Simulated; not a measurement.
# Band gap of AsP (honeycomb bilayer) from density functionals to GW

What gap does each level of theory give for AsP (honeycomb bilayer), and in what time?

Program: an electronic-structure code. Level of theory: density functionals, hybrids and G0W0, plane waves, PAW. Results are calculated unless marked as measured.

Report form: the programs' logs are mostly left out.

## 1. The starting structure

The cell holds 4 atoms: 2 P and 2 As. Cell: a = 3.429 Å, b = 3.429 Å, c = 34.600 Å, α = 90.0°, β = 90.0°, γ = 120.0°. Regions: layer 1 (PAs-hc), 2 atoms (1 P and 1 As); layer 2 (PAs-hc), 2 atoms (1 P and 1 As). Vacuum lies along c.

The structure was relaxed with PBE-D3(BJ). At the settings of the band run the largest force is still 0.11 eV/Å. The runs that relaxed it are not among those shown. The default PAW set here is soft_2. Its files were made with PBE. The Coulomb interaction is cut off across the vacuum.

## 2. PBE on the 6×6×1 mesh

Levels along a band path and on the mesh show where this functional puts the band edges.

This step: DFT, PBE, plane waves, PAW.

Input file input.yaml:

```yaml
crystal:
  lattice:
    - [3.4288969082, 0.0, 0.0]
    - [-1.7144484541, 2.9695118294, 0.0]
    - [0.0, 0.0, 34.6]
  atoms:
    - { symbol: P, position: [0.3333333333, 0.6666666667, 0.4559815714] }
    - { symbol: As, position: [0.6666666667, 0.3333333333, 0.417764162] }
    - { symbol: P, position: [0.3333333333, 0.6666666667, 0.582235838] }
    - { symbol: As, position: [0.6666666667, 0.3333333333, 0.5440271961] }
  periodic: [true, true, false]
kpoints:
  mp_grid: { grid: [6, 6, 1] }
  band_path:
    path:
      - [0, 0, 0]
      - [0.5, 0, 0]
      - [0.3333333333333, 0.3333333333333, 0]
      - [0, 0, 0]
    npoints: 10
hamiltonian:
  xc: pbe
scf:
  occupations: { method: fermi_dirac, width: 0.02 }
  n_extra_bands: 5
output:
  eigenvalues: true
  forces: true
  stress: true
  write_density: true
  write_potential: true
  elf: true
  volumetric_format: npy
```

Run with:

```console
dft run input.yaml --threads 4 --pin off --max-ram 17510MiB --backend cpu --events-out ev --progress --plain --runs-dir out
```

The job ended after 3.8 s (4 threads of Arm Neoverse V2, shared host; peak memory 0.62 GiB; 14 s of CPU time).

This step gave:

* filled bands: 20
* gap: 0.7667 eV
* valence top at: k = (0.067, 0.067, 0.000)
* conduction bottom at: k = (0.350, 0.000, 0.000)
* least direct gap: 1.542 eV
* cell height: 34.6 Å
* thickness between outer atoms: 5.691 Å
* ionisation potential (top face): 5.534 eV
* electron affinity (top face): 4.767 eV

Over mesh and path the gap is 0.767 eV, from k = (0.067, 0.067, 0.000) to k = (0.350, 0.000, 0.000). The least direct gap found is 1.542 eV, at k = (0.250, 0.000, 0.000). On the 6×6×1 mesh alone the same run gives 0.829 eV, so that mesh misses an edge of PBE: 0.829 − 0.767 = +0.062 eV.

## 3. PBE+SOC on the 6×6×1 mesh

This run has two-component orbitals with spin-orbit coupling.

This step: DFT, PBE with spin-orbit coupling, plane waves, PAW.

input.yaml, the sections that differ from step 2:

```yaml
kpoints:
  mp_grid: { grid: [6, 6, 1] }
  band_path:
    path:
      - [0.0, 0.0, 0.0]
      - [0.5, 0.0, 0.0]
      - [0.3333333333, 0.3333333333, 0.0]
      - [0.0666666667, 0.0666666667, 0.0]
      - [0.35, 0.0, 0.0]
      - [0.25, 0.0, 0.0]
    npoints: 1
scf:
  occupations: { method: fermi_dirac, width: 0.02 }
  n_extra_bands: 10
magnetization:
  noncollinear: true
  spin_orbit: true
# crystal, hamiltonian, output: as in step 2
```

Wall time 15 s (4 threads); peak memory 1.6 GiB.

This step gave:

```yaml
gap: 0.7405 eV
valence_top_at: k = (0.067, 0.067, 0.000)
conduction_bottom_at: k = (0.350, 0.000, 0.000)
least_direct_gap: 1.506 eV
cell_height: 34.6 Å
thickness_between_outer_atoms: 5.691 Å
ionisation_potential_top_face: 5.524 eV
electron_affinity_top_face: 4.784 eV
```

Over mesh and listed points the gap is 0.740 eV, from k = (0.067, 0.067, 0.000) to k = (0.350, 0.000, 0.000). The least direct gap found is 1.506 eV, at k = (0.250, 0.000, 0.000). On the 6×6×1 mesh alone the same run gives 0.795 eV, so that mesh misses an edge of PBE+SOC: 0.795 − 0.740 = +0.055 eV. PBE+SOC against PBE: 0.740 − 0.767 = −0.027 eV, with the same mesh, set of files (read in its fully relativistic form for the spin-orbit run) and cutoff, and both edges at the same k points. The spin-orbit run sees mesh and listed points alone, so its gap is an upper bound: the coupling can move an edge off these points, the more so as this crystal has no centre of inversion, and the change over the zone, its sign included where it is small, is not known.

## 4. HSE06 on the 6×6×1 mesh

HSE06 mixes in a quarter of exact exchange at short range.

This step: DFT, HSE06, plane waves, PAW.

Edit input.yaml of step 3 so:

```diff
@@ -23,16 +23,7 @@
 hamiltonian:
-  xc: pbe
+  xc: hse06
 scf:
-  occupations: { method: fermi_dirac, width: 0.02 }
-  n_extra_bands: 10
-magnetization:
-  noncollinear: true
-  spin_orbit: true
+  occupations: { method: fixed }
+  n_extra_bands: 5
 output:
   eigenvalues: true
-  forces: true
-  stress: true
-  write_density: true
-  write_potential: true
-  elf: true
-  volumetric_format: npy
```

Wall time 94 s (4 threads); peak memory 4.7 GiB.

This step gave:

```yaml
gap: 1.369 eV
valence_top_at: k = (0.067, 0.067, 0.000)
conduction_bottom_at: k = (0.350, 0.000, 0.000)
least_direct_gap: 2.219 eV
ionisation_potential_top_face: 5.960 eV
electron_affinity_top_face: 4.591 eV
exact_exchange_fraction: 0.25
```

Over mesh and listed points the gap is 1.369 eV, from k = (0.067, 0.067, 0.000) to k = (0.350, 0.000, 0.000). The least direct gap found is 2.219 eV, at k = (0.250, 0.000, 0.000). On the 6×6×1 mesh alone the same run gives 1.440 eV, so that mesh misses an edge of HSE06: 1.440 − 1.369 = +0.071 eV. HSE06 against PBE: 1.369 − 0.767 = +0.602 eV, with the same mesh, files and cutoff, and both edges at the same k points.

## 5. G0W0@PBE, 6×6×1 mesh, 519 empty bands, screening to 75 eV

G0W0 replaces the xc potential by a self-energy built once from the orbitals of the start. Levels are corrected in the window of bands that the input names, at points of the mesh.

This step: G0W0 on PBE, plane waves, PAW.

Input file input.yaml:

```yaml
crystal:
  lattice:
    - [3.4288969082, 0.0, 0.0]
    - [-1.7144484541, 2.9695118294, 0.0]
    - [0.0, 0.0, 34.6]
  atoms:
    - { symbol: P, position: [0.3333333333, 0.6666666667, 0.4559815714] }
    - { symbol: As, position: [0.6666666667, 0.3333333333, 0.417764162] }
    - { symbol: P, position: [0.3333333333, 0.6666666667, 0.582235838] }
    - { symbol: As, position: [0.6666666667, 0.3333333333, 0.5440271961] }
  periodic: [true, true, false]
kpoints:
  mp_grid: { grid: [6, 6, 1] }
hamiltonian:
  xc: pbe
scf:
  occupations: { method: fixed }
  convergence: { dr2_threshold: 1.0e-10 }
gw:
  n_empty_bands: 519
  ecut_chi: 75.0
  qp_bands: [v2, c2]
  qp_kpoints: band_edges
  screening: { model: contour_deformation }
```

Elapsed: 5.5 min, on 4 threads; peak memory 5.6 GiB.

This step gave:

```
bands summed                                    : 539
plane waves in the screening matrix             : 559
G0W0 gap over the corrected points              : 1.604 eV
k of the valence top                            : 0, 0.1667, 0
k of the conduction bottom                      : 0.3333, 0.3333, 0
starting gap on the mesh                        : 0.8288 eV
Z at the valence top                            : 0.7342
Z at the conduction bottom                      : 0.7526
least direct G0W0 gap over the corrected points : 2.683 eV
```

Over 6 of 7 irreducible mesh points the G0W0 gap is 1.604 eV, from k = (0.000, 0.167, 0.000) to k = (0.333, 0.333, 0.000). The PBE gap of this run on the mesh is 0.829 eV. Other states bound it: the two that bound the G0W0 gap lie 0.860 eV apart in PBE, so state for state the correction is 1.604 − 0.860 = +0.744 eV, while gap against gap it is 1.604 − 0.829 = +0.775 eV.

## 6. All levels together

Each gap is the least one over the points named; times are wall times on shared hosts, not benchmarks. A G0W0 time includes the run's own self-consistent start. Runs with listed points see these and the mesh alone, so an edge that moves elsewhere is missed. Rows marked * are further runs, not shown as steps, whose inputs differ from the G0W0 step on the same start in the columns given; solver thresholds can differ too.

| level | mesh | files, cutoff | bands summed, screening | points | gap (eV) | valence top | conduction bottom | least direct gap (eV) | time |
| --- | --- | --- | --- | --- | --- | --- | --- | --- | --- |
| PBE | 6×6×1 | soft_2 PAW, 420 eV | - | mesh and path | 0.767 | (0.067, 0.067, 0.000) | (0.350, 0.000, 0.000) | 1.542 | 3.8 s |
| PBE+SOC | 6×6×1 | soft_2 PAW, 420 eV | - | mesh and listed points | 0.740 | (0.067, 0.067, 0.000) | (0.350, 0.000, 0.000) | 1.506 | 15 s |
| HSE06 | 6×6×1 | soft_2 PAW, 420 eV | - | mesh and listed points | 1.369 | (0.067, 0.067, 0.000) | (0.350, 0.000, 0.000) | 2.219 | 94 s |
| G0W0@PBE* | 6×6×1 | soft_2 PAW, 420 eV | 230, 41 eV | 6 of 7 irreducible mesh points | 1.459 | (0.000, 0.167, 0.000) | (0.333, 0.333, 0.000) | 2.595 | 57 s |
| G0W0@PBE | 6×6×1 | soft_2 PAW, 420 eV | 539, 75 eV | 6 of 7 irreducible mesh points | 1.604 | (0.000, 0.167, 0.000) | (0.333, 0.333, 0.000) | 2.683 | 5.5 min |

## 7. Outcome

* PBE, over mesh and path: 0.767 eV
* PBE+SOC, over mesh and listed points: 0.740 eV
* HSE06, over mesh and listed points: 1.369 eV
* G0W0@PBE (539 bands, 6×6×1), over 6 of 7 irreducible mesh points: 1.604 eV
* known limits: finite bands, screening cutoff and k mesh; no spin-orbit coupling in G0W0

**Reading.** The rows run from 0.740 eV (PBE+SOC) to 1.604 eV (G0W0@PBE (539 bands, 6×6×1)). They differ in bands and screening cutoff of G0W0 and the points over which the gap was sought as well as in level, so only pairs that share these are like for like. PBE+SOC against PBE: 0.740 − 0.767 = −0.027 eV, with the same mesh, set of files (read in its fully relativistic form for the spin-orbit run) and cutoff, and both edges at the same k points. The spin-orbit run sees mesh and listed points alone, so its gap is an upper bound: the coupling can move an edge off these points, the more so as this crystal has no centre of inversion, and the change over the zone, its sign included where it is small, is not known. HSE06 against PBE: 1.369 − 0.767 = +0.602 eV, with the same mesh, files and cutoff, and both edges at the same k points. G0W0@PBE (539 bands, 6×6×1) moves the gap of its own start on the mesh by 1.604 − 0.829 = +0.775 eV, with other states at the edges (they lie 0.860 eV apart at the start). Over mesh and path, PBE puts the valence top at k = (0.067, 0.067, 0.000) and conduction bottom at k = (0.350, 0.000, 0.000), where no G0W0 correction was computed. The G0W0 gap over the whole zone is therefore not known from this run; at its settings it can only be equal to or under the 1.604 eV found, and no correction is carried over from another point. For the start itself the gap is 0.767 eV over mesh and path and 0.829 eV on the mesh of the G0W0 run. What spin-orbit coupling does to the G0W0 levels was not computed, so no sum with the G0W0 gap is formed. For G0W0@PBE: from 230 bands and 41 eV to 539 bands and 75 eV the gap moves by 1.604 − 1.459 = +0.145 eV; bands and screening cutoff rise together, so their parts are not told apart. Two runs can't test a law of convergence, so the limit is not known. The G0W0 runs are scalar-relativistic. No pair of G0W0 runs that differ in the mesh alone is shown (6×6×1 is a supercell whose nearest images lie 21 Å apart), so the error from the mesh is not known here. G0W0 is shown with one set of atomic data (soft_2 PAW), so the error from the files is not known here.

[Paths, hosts, dates, memory and timing lines, banners, echoed tables and standing remarks are left out of the program output.]

[Logs are printed without paths, hosts, clocks, repeated set-up lines and the standing remarks that a program may print on its own settings, such as how far it seeks lower states.]

[Runs of the session that timed out or met a known fault of the program may be left out.]

[Cells called generated may have been cut or substituted from an entry of the Crystallography Open Database or the Materials Project.]

[Hosts, paths, dates, database ids (printed as entryN), source tags and the programs' standing remarks are cut or masked in the printed files.]
